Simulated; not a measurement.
# Calculated records

```json
{"subject": "Simulated STM of Fe monolayer on Os(0001), started ferromagnetic", "lattice_ang": [[5.48, 0.0, 0.0], [1.37, 2.3729, 0.0], [0.0, 0.0, 25.5448]], "atoms": [["Os", 0.0, 0.0, 0.3327], ["Os", 0.5, 0.0, 0.3327], ["Os", 0.3333, 0.6667, 0.4174], ["Os", 0.8333, 0.6667, 0.4174], ["Os", 1.0, 0.0, 0.5023], ["Os", 0.5, 0.0, 0.5023], ["Os", 0.3333, 0.6667, 0.5877], ["Os", 0.8333, 0.6667, 0.5877], ["Fe", 1.0, 0.0, 0.6677], ["Fe", 0.5, 0.0, 0.6677]], "method": "plane-wave DFT, PBE, built-in PAW; Tersoff-Hamann images (and 1 further level or step)", "program": "unnamed code", "settings_of_one_run": "cutoff 420 eV, 12×24×1 k-mesh, Fermi-Dirac occupations, smearing width 0.05 eV, collinear spin, surface Fe monolayer on Os(0001), started ferromagnetic, biases (-0.05, -0.4, -1.2, 0.05, 0.4, 1.2) V, heights (3, 4.5) Å, starting moments 0 0 0 0 0 0 0 0 3 3 μB", "cost": "4 runs, 15 min in all on 4 threads of Arm Neoverse V2, shared host (the runs of this entry)", "notes": "In doubt: warnings of the run leave room for a lower electronic state, so energies may not be the lowest and differences between runs may mislead. The run is spin-polarised, with a total moment of 4.91 μB a cell (absolute 5.84). The program’s warnings: other magnetic order, published levels not confirmed and xc potential rough in thin density. Windows of 0.1 eV or less hold few states of the mesh, so their images are sensitive to sampling. The in-plane cell was held at the value typed in, not relaxed. Spin-orbit coupling is left out, which matters for the bands of elements this heavy. The program flags that a lower electronic or magnetic state may exist in some of these runs, so differences between them are in doubt.", "results": {"work_function": "4.51 eV", "filled_states_sample_bias_minus_0p05_v_setpoint_the_mean_density_at_3_a": "corrugation 0.013 Å, highest over Fe", "filled_states_sample_bias_minus_0p05_v_setpoint_the_mean_density_at_4p5_a": "corrugation 0.0010 Å, too flat to name a site", "filled_states_sample_bias_minus_0p4_v_setpoint_the_mean_density_at_3_a": "corrugation 0.061 Å, highest over Os", "filled_states_sample_bias_minus_0p4_v_setpoint_the_mean_density_at_4p5_a": "corrugation 0.010 Å, highest over Os", "filled_states_sample_bias_minus_1p2_v_setpoint_the_mean_density_at_3_a": "corrugation 0.029 Å, highest over Os", "filled_states_sample_bias_minus_1p2_v_setpoint_the_mean_density_at_4p5_a": "corrugation 0.0065 Å, too flat to name a site", "empty_states_sample_bias_plus_0p05_v_setpoint_the_mean_density_at_3_a": "corrugation 0.031 Å, highest over Os", "empty_states_sample_bias_plus_0p05_v_setpoint_the_mean_density_at_4p5_a": "corrugation 0.0063 Å, too flat to name a site", "empty_states_sample_bias_plus_0p4_v_setpoint_the_mean_density_at_3_a": "corrugation 0.0068 Å, too flat to name a site", "empty_states_sample_bias_plus_0p4_v_setpoint_the_mean_density_at_4p5_a": "corrugation 0.0029 Å, too flat to name a site", "empty_states_sample_bias_plus_1p2_v_setpoint_the_mean_density_at_3_a": "corrugation 0.018 Å, highest over Fe", "empty_states_sample_bias_plus_1p2_v_setpoint_the_mean_density_at_4p5_a": "corrugation 0.0012 Å, too flat to name a site"}}
```

[Logs are printed without paths, hosts, clocks, repeated set-up lines and the standing remarks that a program may print on its own settings, such as how far it seeks lower states.]

[Hosts, paths, dates, database ids (printed as entryN), source tags and the programs' standing remarks are cut or masked in the printed files.]
